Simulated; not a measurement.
Computed results, one entry a study.

```xyz
20
Lattice="3.232 0.000 0.000 -1.616 2.799 0.000 0.000 0.000 64.573" Properties=species:S:1:pos:R:3 subject="Zr(0001) / 4.25 Å vacuum / Zr(0001) under bias" method="plane-wave DFT, PBE, PAW files; density and current solved under bias between two reservoirs (Landauer), atoms on ideal sites; PAW set soft_1 (and 1 further level or step)" program="unnamed code" settings_of_one_run="cutoff 420 eV, 7×7×1 k-mesh, Fermi-Dirac occupations, smearing width 0.1 eV, left face Zr(0001), right face Zr(0001), gap 4.25 A, plane to plane, PAW set soft 1" cost="1 run, 30 min in all on 4 threads of Arm Neoverse V1, shared host (the runs of this entry)" notes="The program’s warnings: xc potential rough in thin density. The program’s estimate of what unresolved edges and levels may hide is 0.22 times the current at worst; it passes a fifth at 1.5 V, so those currents, and ratios taken from them, are uncertain by as much. 1 further run is left out: refused by the program, or repeats without effect or without named leads." conductance_at_0_v="1.5e14 S/m²" current_density_at_0p3_v="2.71e13 A/m²" current_density_at_0p6_v="3.49e13 A/m²" current_density_at_1_v="7.92e13 A/m²" current_density_at_1p5_v="1.54e14 A/m²" current_density_at_2_v="2.00e14 A/m²" voltage_drop_at_2_v="1.58 V"
Zr    0.000    1.866    7.000
Zr    1.616    0.933    9.573
Zr    0.000    1.866   12.147
Zr    1.616    0.933   14.721
Zr    0.000    1.866   17.294
Zr    1.616    0.933   19.867
Zr    0.000    1.866   22.441
Zr    1.616    0.933   25.014
Zr    0.000    1.866   27.588
Zr    1.616    0.933   30.161
Zr    1.616    0.933   34.411
Zr    0.000    1.866   36.985
Zr    1.616    0.933   39.558
Zr    0.000    1.866   42.132
Zr    1.616    0.933   44.706
Zr    0.000    1.866   47.279
Zr    1.616    0.933   49.853
Zr    0.000    1.866   52.426
Zr    1.616    0.933   55.000
Zr    0.000    1.866   57.573
```

[Logs are printed without paths, hosts, clocks, repeated set-up lines and the standing remarks that a program may print on its own settings, such as how far it seeks lower states.]

[Hosts, paths, dates, database ids (printed as entryN), source tags and the programs' standing remarks are cut or masked in the printed files.]
